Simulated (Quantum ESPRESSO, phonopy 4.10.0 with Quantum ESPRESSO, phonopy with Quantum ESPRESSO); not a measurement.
# MoS2, 1 layer: phonons by finite displacements, part 2 of 2

How does MoS2, 1 layer vibrate?

Quantum ESPRESSO 7.5; DFT PBEsol+D3(BJ), plane waves, GBRV ultrasoft pseudopotentials (first level; the others are named where they enter).

So far. Step 4 (Force constants by phonopy, Quantum ESPRESSO …): The lowest mode on the 3×3×1 mesh, acoustic ones at Γ apart, lies at 131 cm⁻¹.

**7. Force constants by phonopy, Quantum ESPRESSO PBEsol+D2 (own cell) (continued)**

Phonopy, no LO-TO term. Phonon branches along the path, in cm⁻¹:

| point | branch 1 | branch 2 | branch 3 | branch 4 | branch 5 | branch 6 | branch 7 | branch 8 | branch 9 |
| --- | --- | --- | --- | --- | --- | --- | --- | --- | --- |
| Γ | 0 | 0 | 0 | 285 | 285 | 385 | 385 | 406 | 472 |
| halfway | 89 | 108 | 178 | 294 | 322 | 359 | 377 | 412 | 427 |
| M | 156 | 164 | 235 | 307 | 330 | 350 | 366 | 389 | 408 |
| halfway | 168 | 175 | 229 | 319 | 327 | 342 | 375 | 382 | 402 |
| K | 175 | 184 | 233 | 322 | 333 | 333 | 375 | 382 | 396 |
| halfway | 105 | 129 | 191 | 300 | 326 | 353 | 378 | 410 | 415 |
| Γ | 0 | 0 | 0 | 285 | 285 | 385 | 385 | 406 | 472 |

The phonon density of states has structure finer than the step of the table below, so its rows give means over 20 cm⁻¹, whole bins alone (the curve runs from -10 to 496 cm⁻¹). Peaks (cm⁻¹: height): Mo 162.0: 0.0220, 228.9: 0.0206, 378.6: 0.0376, 407.3: 0.0191; S 162.0: 0.0149, 228.9: 0.0120, 305.3: 0.0383, 330.8: 0.0742, 346.7: 0.0451, 378.6: 0.0508, 410.4: 0.0594.

Phonopy on the run's constants, 21x21x1 mesh, Gaussian sigma 3.6 cm-1. The phonon density of states by wavenumber; means over each step; values in 1/cm⁻¹/cell:

| wavenumber (cm⁻¹) | Mo | S |
| --- | --- | --- |
| 0 | 3.1e-4 | 2.0e-4 |
| 20 | 0.00140 | 9.7e-4 |
| 40 | 0.00258 | 0.00183 |
| 60 | 0.00338 | 0.00248 |
| 80 | 0.00433 | 0.00324 |
| 100 | 0.00591 | 0.00441 |
| 120 | 0.00765 | 0.00570 |
| 140 | 0.0109 | 0.00795 |
| 160 | 0.0196 | 0.0134 |
| 180 | 0.0118 | 0.00594 |
| 200 | 0.00471 | 0.00237 |
| 220 | 0.0133 | 0.00751 |
| 240 | 0.00526 | 0.00285 |
| 260 | 0 | 0 |
| 280 | 9.6e-6 | 0.00728 |
| 300 | 1.7e-4 | 0.0318 |
| 320 | 4.2e-4 | 0.0402 |
| 340 | 8.4e-4 | 0.0455 |
| 360 | 0.00567 | 0.0214 |
| 380 | 0.0270 | 0.0376 |
| 400 | 0.0140 | 0.0341 |
| 420 | 0.00648 | 0.0171 |
| 440 | 0.00218 | 0.00314 |
| 460 | 0.00178 | 0.00263 |
| 480 | 2.6e-4 | 3.9e-4 |

Harmonic thermodynamic functions per atom, summed by phonopy over a mesh off the zone centre; melting is ignored. Thermodynamic functions:

| T (K) | F_vib (meV/atom) | S (J/mol-atom/K) | C_V (J/mol-atom/K) |
| --- | --- | --- | --- |
| 0 | 54.31 | 0 | 0 |
| 50 | 54.08 | 1.333 | 2.584 |
| 100 | 52.56 | 4.777 | 8.231 |
| 200 | 43.04 | 13.62 | 17.2 |
| 300 | 24.74 | 21.41 | 20.91 |
| 400 | -0.81 | 27.68 | 22.54 |
| 500 | -32.24 | 32.81 | 23.36 |
| 600 | -68.53 | 37.11 | 23.82 |
| 700 | -109 | 40.81 | 24.11 |
| 800 | -153 | 44.04 | 24.3 |
| 900 | -200.1 | 46.91 | 24.44 |
| 1000 | -250.1 | 49.49 | 24.53 |

The highest optical mode at Γ goes from 478 cm⁻¹ in the first level to 472 cm⁻¹, in a cell 1.9 % larger, which alone would push it that way.

**8. Side by side: Quantum ESPRESSO PBEsol+D3(BJ) GBRV ultrasoft 40 (own cell) and Quantum ESPRESSO PBEsol+D2 GBRV ultrasoft 40 (own cell)**

Modes are matched by rank at each shared wavevector, so modes of unlike symmetry can be paired where their order differs.

Worked out from the results:

```yaml
root_mean_square_difference: 6.9 cm⁻¹
largest_difference: 10.48 cm⁻¹
root_mean_square_difference_on_the_path: 6.8 cm⁻¹
largest_difference_on_the_path: 10.5 cm⁻¹
```

The 12 of 24 modes that differ most. Frequencies side by side:

| q (reciprocal lattice) | mode | Quantum ESPRESSO PBEsol+D3(BJ) GBRV ultrasoft 40 (own cell) (cm⁻¹) | Quantum ESPRESSO PBEsol+D2 GBRV ultrasoft 40 (own cell) (cm⁻¹) |
| --- | --- | --- | --- |
| 0.3333 0 0 | 2 | 140.6 | 133.8 |
| 0.3333 0 0 | 4 | 307 | 300 |
| 0.3333 0 0 | 5 | 340.8 | 332.5 |
| 0.3333 0 0 | 6 | 358.2 | 351.4 |
| 0.3333 0 0 | 7 | 379.6 | 372.1 |
| 0.3333 0 0 | 8 | 411.5 | 404.5 |
| 0.3333 0.3333 0 | 1 | 182.8 | 174.7 |
| 0.3333 0.3333 0 | 4 | 329.1 | 321.8 |
| 0.3333 0.3333 0 | 5 | 341.7 | 333.2 |
| 0.3333 0.3333 0 | 6 | 342.2 | 333.3 |
| 0.3333 0.3333 0 | 7 | 384.5 | 375.1 |
| 0.3333 0.3333 0 | 8 | 392.1 | 381.6 |

Lines: Quantum ESPRESSO PBEsol+D3(BJ) GBRV ultrasoft 40 (own cell). The phonon branches at the labelled points (cm⁻¹):

| point | branch 1 | branch 2 | branch 3 | branch 4 | branch 5 | branch 6 | branch 7 | branch 8 | branch 9 |
| --- | --- | --- | --- | --- | --- | --- | --- | --- | --- |
| Γ | 0 | 0 | 0 | 289 | 289 | 391 | 391 | 410 | 478 |
| halfway | 94 | 114 | 184 | 300 | 329 | 364 | 384 | 418 | 434 |
| M | 163 | 172 | 238 | 314 | 337 | 359 | 374 | 397 | 414 |
| halfway | 176 | 181 | 232 | 327 | 335 | 350 | 385 | 392 | 408 |
| K | 183 | 189 | 239 | 329 | 342 | 342 | 384 | 392 | 401 |
| halfway | 111 | 136 | 196 | 307 | 334 | 359 | 385 | 416 | 422 |
| Γ | 0 | 0 | 0 | 289 | 289 | 391 | 391 | 410 | 478 |

The same for Quantum ESPRESSO PBEsol+D2 GBRV ultrasoft 40 (own cell):

| point | branch 1 | branch 2 | branch 3 | branch 4 | branch 5 | branch 6 | branch 7 | branch 8 | branch 9 |
| --- | --- | --- | --- | --- | --- | --- | --- | --- | --- |
| Γ | 0 | 0 | 0 | 285 | 285 | 385 | 385 | 406 | 472 |
| M | 156 | 164 | 235 | 307 | 330 | 350 | 366 | 389 | 408 |
| K | 175 | 184 | 233 | 322 | 333 | 333 | 375 | 382 | 396 |
| Γ | 0 | 0 | 0 | 285 | 285 | 385 | 385 | 406 | 472 |

Differences on the mesh leave out the acoustic modes at Γ and count each listed wavevector once.

The largest difference on the solved modes is 10.5 cm⁻¹, 2.2 % of the first level's highest frequency, between 392 and 382 cm⁻¹ as paired by rank.

**9. The ladder**

Results and cost are set side by side.

No LO-TO term in any row. Ladder, by row:

| level | volume (Å³/atom) | highest (cm⁻¹) | mean (cm⁻¹) | softest on the mesh (cm⁻¹) | zero-point energy (eV/cell) | CPU time (s) | supercell |
| --- | --- | --- | --- | --- | --- | --- | --- |
| Quantum ESPRESSO PBEsol+D3(BJ) GBRV ultrasoft 40 (own cell) | 50.86 | 478.3 | 298.8 | 131.3 | 0.1666 | 9801 | 3x3x1 |
| Quantum ESPRESSO PBEsol+D2 GBRV ultrasoft 40 (own cell) | 51.8 | 472.3 | 292.1 | 125 | 0.1629 | 10042 | 3x3x1 |

The highest mode spans 472.3 to 478.3 cm⁻¹ over the rows.

**10. Results**

```json
{
 "space group after relaxation": "P-6m2",
 "highest optical zone-centre mode (no LO-TO term) (first level)": "478.3 cm⁻¹",
 "lowest mode on the q mesh (acoustic ones at the zone centre apart) (first level)": "131.3 cm⁻¹",
 "zero-point energy per atom (first level)": "55.5 meV",
 "heat capacity at 300 K (first level)": "20.8 J/(mol atoms K)",
 "highest frequency, Quantum ESPRESSO PBEsol+D3(BJ) GBRV ultrasoft 40 (own cell)": "478.3 cm⁻¹",
 "highest frequency, Quantum ESPRESSO PBEsol+D2 GBRV ultrasoft 40 (own cell)": "472.3 cm⁻¹"
}
```

What this shows: Each in its own relaxed cell, Quantum ESPRESSO PBEsol+D2 GBRV ultrasoft 40 misses Quantum ESPRESSO PBEsol+D3(BJ) GBRV ultrasoft 40 by 1.4 % of its highest frequency (root mean square). With Quantum ESPRESSO PBEsol+D3(BJ), MoS2 is stable on the wavevectors solved, and its spectrum reaches 478 cm⁻¹. Where modes are paired by rank, a crossing of modes can hide larger changes than these shares show. These are harmonic frequencies at zero temperature: anharmonic shifts and linewidths and thermal expansion are left out. The sheet is repeated along c with vacuum between and no cut of the Coulomb interaction; the bending branch near Γ is rough. The cell holds a single layer. Volumes include the vacuum, so their changes are changes of area.

Source: calculation with phonopy 4.10.0 with Quantum ESPRESSO.

Measured cost of this study's runs, whether or not they are used above (Quantum ESPRESSO, MoS2), all on 4 threads of Arm Neoverse V2, shared host:

| run | level | atoms | k-mesh | supercell | wall time |
| --- | --- | --- | --- | --- | --- |
| relax cell and atoms | PBEsol+D3(BJ) | 3 | 9×9×1 | – | 82 s |
| forces on displaced supercells | PBEsol+D3(BJ) | 3 in the unit cell | 3×3×1 | 3×3×1 | 40 min |
| forces on displaced supercells | PBEsol+D2 | 3 in the unit cell | 3×3×1 | 3×3×1 | 40 min |

[Host names and launcher messages were left out of these logs when they were recorded.]

[Logs are printed without paths, hosts, clocks, repeated set-up lines and the standing remarks that a program may print on its own settings, such as how far it seeks lower states.]

[Hosts, paths, dates, database ids (printed as entryN), source tags and the programs' standing remarks are cut or masked in the printed files.]
